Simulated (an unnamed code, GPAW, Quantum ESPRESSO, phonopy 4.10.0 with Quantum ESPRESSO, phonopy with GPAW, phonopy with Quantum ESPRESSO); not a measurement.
# NaV (Pm-3m): modes at Γ in several programs, part 3 of 3

Aim: the zone-centre modes of NaV (Pm-3m) from the forces on displaced atoms, in more than one program.

unnamed code; DFT PBE, scalar-relativistic, plane waves, PAW (first level; the others are named where they enter).

So far, highest optical zone-centre mode (no LO-TO term) (cm⁻¹): step 6 (linear response in the unnamed code, PBE) 255; step 9 (from forces to phonons, GPAW PBE (own cell)) 253.

The structure was built from a prototype and need not be the compound's stable phase.

## Step 13: From forces to phonons, Quantum ESPRESSO PBE (own cell)

Level of this step: DFT PBE, plane waves, GBRV ultrasoft pseudopotentials (phonopy 4.10.0 with Quantum ESPRESSO).

phonons.py

```python
import numpy as np
import phonopy

ph = phonopy.load('phonopy_disp.yaml', produce_fc=False, is_nac=False)
f = np.load('forces.npy')
ph.forces = f - f.mean(axis=1, keepdims=True)
ph.produce_force_constants()
ph.symmetrize_force_constants()
ph.run_qpoints([[0, 0, 0]])
print('THz', np.round(ph.qpoints.frequencies[0], 3))
ph.set_irreps([0, 0, 0], degeneracy_tolerance=0.05)
ph.show_irreps()
```

Launch:

```bash
> python phonons.py
```

Output:

```text
THz [0.    0.    0.    7.597 7.597 7.597]

-------------------------------
  Irreducible representations
-------------------------------
q-point: [0. 0. 0.]
Point group: m-3m
Point group at q-point: m-3m

Original rotation matrices:

     1         2         3         4         5         6
 --------  --------  --------  --------  --------  --------
  1  0  0  -1  0  0   0 -1  0   0  1  0  -1  0  0   1  0  0
  0  1  0   0 -1  0   1  0  0  -1  0  0   0 -1  0   0  1  0
  0  0  1   0  0 -1   0  0  1   0  0 -1   0  0  1   0  0 -1

     7         8         9        10        11        12
 --------  --------  --------  --------  --------  --------
  0  1  0   0 -1  0   1  0  0  -1  0  0   0 -1  0   0  1  0
 -1  0  0   1  0  0   0 -1  0   0  1  0  -1  0  0   1  0  0
  0  0  1   0  0 -1   0  0 -1   0  0  1   0  0 -1   0  0  1

    13        14        15        16        17        18
 --------  --------  --------  --------  --------  --------
 -1  0  0   1  0  0   0  1  0   0 -1  0   0  0  1   0  0 -1
  0  1  0   0 -1  0   1  0  0  -1  0  0   1  0  0  -1  0  0
  0  0 -1   0  0  1   0  0 -1   0  0  1   0  1  0   0 -1  0

    19        20        21        22        23        24
 --------  --------  --------  --------  --------  --------
  0  0  1   0  0 -1   0  0  1   0  0 -1   0  0  1   0  0 -1
  0 -1  0   0  1  0  -1  0  0   1  0  0   0  1  0   0 -1  0
  1  0  0  -1  0  0   0 -1  0   0  1  0  -1  0  0   1  0  0

    25        26        27        28        29        30
 --------  --------  --------  --------  --------  --------
  0  0 -1   0  0  1   0  0 -1   0  0  1   0  0 -1   0  0  1
  1  0  0  -1  0  0   0 -1  0   0  1  0  -1  0  0   1  0  0
  0 -1  0   0  1  0  -1  0  0   1  0  0   0  1  0   0 -1  0

    31        32        33        34        35        36
 --------  --------  --------  --------  --------  --------
  0  0 -1   0  0  1   0  1  0   0 -1  0   1  0  0  -1  0  0
[...]
37        38        39        40        41        42
 --------  --------  --------  --------  --------  --------
[...]
43        44        45        46        47        48
 --------  --------  --------  --------  --------  --------
[...]
Transformation matrix:

 1.000  0.000  0.000
 0.000  1.000  0.000
 0.000  0.000  1.000

Rotation matrices after transformation matrix:

     E         i        C4        S4       C4^2       sgh
 --------  --------  --------  --------  --------  --------
[...]
C4        S4       C4^2       sgh       C2        sgd
 --------  --------  --------  --------  --------  --------
[...]
C4^2       sgh       C2        sgd       C3        S6
 --------  --------  --------  --------  --------  --------
[...]
C2        sgd       C3        S6        C4        S4
 --------  --------  --------  --------  --------  --------
[...]
C3        S6        C2        sgd       C3        S6
 --------  --------  --------  --------  --------  --------
[...]
C4        S4        C3        S6        C4        S4
 --------  --------  --------  --------  --------  --------
[...]
0  1  0   0 -1  0   0  0  1   0  0 -1   0  0  1   0  0 -1
  1  0  0  -1  0  0   1  0  0  -1  0  0   0 -1  0   0  1  0

    C3        S6        C2        sgd       C3        S6
 --------  --------  --------  --------  --------  --------
  0 -1  0   0  1  0  -1  0  0   1  0  0   0 -1  0   0  1  0
  0  0  1   0  0 -1   0  0  1   0  0 -1   0  0 -1   0  0  1
 -1  0  0   1  0  0   0  1  0   0 -1  0   1  0  0  -1  0  0

    C2        sgd       C3        S6        C4        S4
 --------  --------  --------  --------  --------  --------
 -1  0  0   1  0  0   0  1  0   0 -1  0   1  0  0  -1  0  0
  0  0 -1   0  0  1   0  0 -1   0  0  1   0  0 -1   0  0  1
  0 -1  0   0  1  0  -1  0  0   1  0  0   0  1  0   0 -1  0

Character table:

  1 (  -0.000): T1u
    ( 3,   0.0) ( 3, 180.0) ( 1,   0.0) ( 1, 180.0) ( 1, 180.0) ( 1,   0.0)
    ( 1,   0.0) ( 1, 180.0) ( 1, 180.0) ( 1,   0.0) ( 1, 180.0) ( 1,   0.0)
    ( 1, 180.0) ( 1,   0.0) ( 1, 180.0) ( 1,   0.0) ( 0,   0.0) ( 0,   0.0)
    ( 1, 180.0) ( 1,   0.0) ( 0,   0.0) ( 0,   0.0) ( 1,   0.0) ( 1, 180.0)
    ( 0,   0.0) ( 0,   0.0) ( 1, 180.0) ( 1,   0.0) ( 0,   0.0) ( 0,   0.0)
    ( 1,   0.0) ( 1, 180.0) ( 0,   0.0) ( 0,   0.0) ( 1,   0.0) ( 1, 180.0)
    ( 0,   0.0) ( 0,   0.0) ( 1, 180.0) ( 1,   0.0) ( 0,   0.0) ( 0,   0.0)
    ( 1, 180.0) ( 1,   0.0) ( 0,   0.0) ( 0,   0.0) ( 1,   0.0) ( 1, 180.0)

  4 (   7.597): T1u
    ( 3,   0.0) ( 3, 180.0) ( 1,   0.0) ( 1, 180.0) ( 1, 180.0) ( 1,   0.0)
    ( 1,   0.0) ( 1, 180.0) ( 1, 180.0) ( 1,   0.0) ( 1, 180.0) ( 1,   0.0)
    ( 1, 180.0) ( 1,   0.0) ( 1, 180.0) ( 1,   0.0) ( 0,   0.0) ( 0,   0.0)
    ( 1, 180.0) ( 1,   0.0) ( 0,   0.0) ( 0,   0.0) ( 1,   0.0) ( 1, 180.0)
    ( 0,   0.0) ( 0,   0.0) ( 1, 180.0) ( 1,   0.0) ( 0,   0.0) ( 0,   0.0)
    ( 1,   0.0) ( 1, 180.0) ( 0,   0.0) ( 0,   0.0) ( 1,   0.0) ( 1, 180.0)
    ( 0,   0.0) ( 0,   0.0) ( 1, 180.0) ( 1,   0.0) ( 0,   0.0) ( 0,   0.0)
    ( 1, 180.0) ( 1,   0.0) ( 0,   0.0) ( 0,   0.0) ( 1,   0.0) ( 1, 180.0)
```

Numbers from this step:

| Item | Value |
| --- | --- |
| highest optical zone-centre mode (no LO-TO term) | 253.4 cm⁻¹ |
| lowest optical zone-centre mode | 253.4 cm⁻¹ |

No LO-TO term; unit eigenvectors of the mass-weighted matrix. Modes at Γ, with each element's share of the kinetic energy:

| mode | frequency (cm⁻¹) | symmetry | Na % | V % |
| --- | --- | --- | --- | --- |
| 1 | 0.0 | T1u | 31 | 69 |
| 2 | 0.0 | T1u | 31 | 69 |
| 3 | 0.0 | T1u | 31 | 69 |
| 4 | 253.4 | T1u | 69 | 31 |
| 5 | 253.4 | T1u | 69 | 31 |
| 6 | 253.4 | T1u | 69 | 31 |

The highest optical mode goes from 255.2 cm⁻¹ in the first level to 253.4 cm⁻¹, in a cell 0.9 % larger.

## Step 14: The two compared: unnamed-code PBE and Quantum ESPRESSO PBE GBRV ultrasoft 45 (own cell)

Modes are paired by rank here, not by symmetry.

Numbers from this step:

```yaml
root_mean_square_difference: 1.77 cm⁻¹
largest_difference: 1.77 cm⁻¹
```

Mode numbers are those of the first run; the acoustic modes at Γ are left out. Frequencies side by side, by row:

```
q (reciprocal lattice)  mode  unnamed PBE (cm⁻¹)  Quantum ESPRESSO PBE GBRV ultrasoft 45 (own cell) (cm⁻¹)
                 0 0 0     4              255.2                                                     253.4
                 0 0 0     5              255.2                                                     253.4
                 0 0 0     6              255.2                                                     253.4
```

The largest difference on the solved modes is 1.77 cm⁻¹, 0.69 % of the first level's highest frequency.

## Step 15: The ladder

Results are set side by side.

Optical modes at the zone centre, no LO-TO term. Levels:

```csv
level,volume (Å³/atom),highest (cm⁻¹),median (cm⁻¹),lowest optical (cm⁻¹),imaginary modes,CPU time (s)
unnamed-code PBE,19.13,255.2,255.2,255.2,0,25.7
GPAW PBE 400 (own cell),19.28,253.1,253.1,253.1,0,–
Quantum ESPRESSO PBE GBRV ultrasoft 45 (own cell),19.3,253.4,253.4,253.4,0,–
```

The highest mode spans 253.1 to 255.2 cm⁻¹ over the rows.

## Step 16: What came out

```yaml
space_group_after_relaxation: Pm-3m
volume_per_atom: 19.1 Å³
highest_and_lowest_optical_mode_dft_pbe: 255 and 255 cm⁻¹
highest_and_lowest_optical_mode_gpaw_pbe_400_own_cell: 253 and 253 cm⁻¹
highest_and_lowest_optical_mode_quantum_espresso_pbe_gbrv_ultrasoft_45_own_cell: 253 and 253 cm⁻¹
highest_optical_zone_centre_mode_no_lo_to_term_first_level: 255.2 cm⁻¹
```

In words: With unnamed-code PBE the optical modes of NaV at the zone centre lie at 255 cm⁻¹, so it is stable at Γ. Each in its own relaxed cell, Quantum ESPRESSO PBE GBRV ultrasoft 45 misses unnamed-code PBE by 0.69 %, and GPAW PBE 400, the farthest, misses it by 0.81 % of its highest frequency (root mean square). GPAW PBE 400 (own cell) and Quantum ESPRESSO PBE GBRV ultrasoft 45 (own cell) stand 0.12 % apart by the same measure, nearer to each other than either is to the first; both take finite shifts, while the first is linear response. Where modes are paired by rank, a crossing of modes can hide larger changes than these shares show. No row of the table has an imaginary mode at the zone centre; other wavevectors were not solved. These are harmonic frequencies at zero temperature: anharmonic shifts and linewidths and thermal expansion are left out. In a metal the frequencies hang on the k mesh and the smearing, most of all near Kohn anomalies. The runs are without spin polarisation, although the cell has an odd electron count or an open d or f shell, so a magnetic state was not tested. The structure is a hypothetical one, built on a prototype. The electrons are smeared by 0.1 eV in the forces, which acts like an electron temperature; in a metal or semimetal, modes can move by several per cent with it and with the k mesh.

Wall times in the study that this comes from, which may hold more runs than are used here (PBE, NaV, 2 atoms), on shared hosts:

| program | run | k-mesh | cutoff | supercell | hardware | runs | wall time |
| --- | --- | --- | --- | --- | --- | --- | --- |
| unnamed code | SCF | 6×6×6 | 420 eV | – | 2 threads of Arm Neoverse V2 | 1 | 0.56 s |
| unnamed code | cell relaxation | 12×12×12 | 420 eV | – | 2 threads of Arm Neoverse V2 | 3 | 3.1 to 11 s each |
| unnamed code | DFPT phonons | 12×12×12 | 420 eV | – | 2 threads of Arm Neoverse V2 | 1 | 13 s |

[Host names and launcher messages were left out of these logs when they were recorded.]

[Logs are printed without paths, hosts, clocks, repeated set-up lines and the standing remarks that a program may print on its own settings, such as how far it seeks lower states.]

[Hosts, paths, dates, database ids (printed as entryN), source tags and the programs' standing remarks are cut or masked in the printed files.]

[This study's Quantum ESPRESSO runs used version 7.5.]
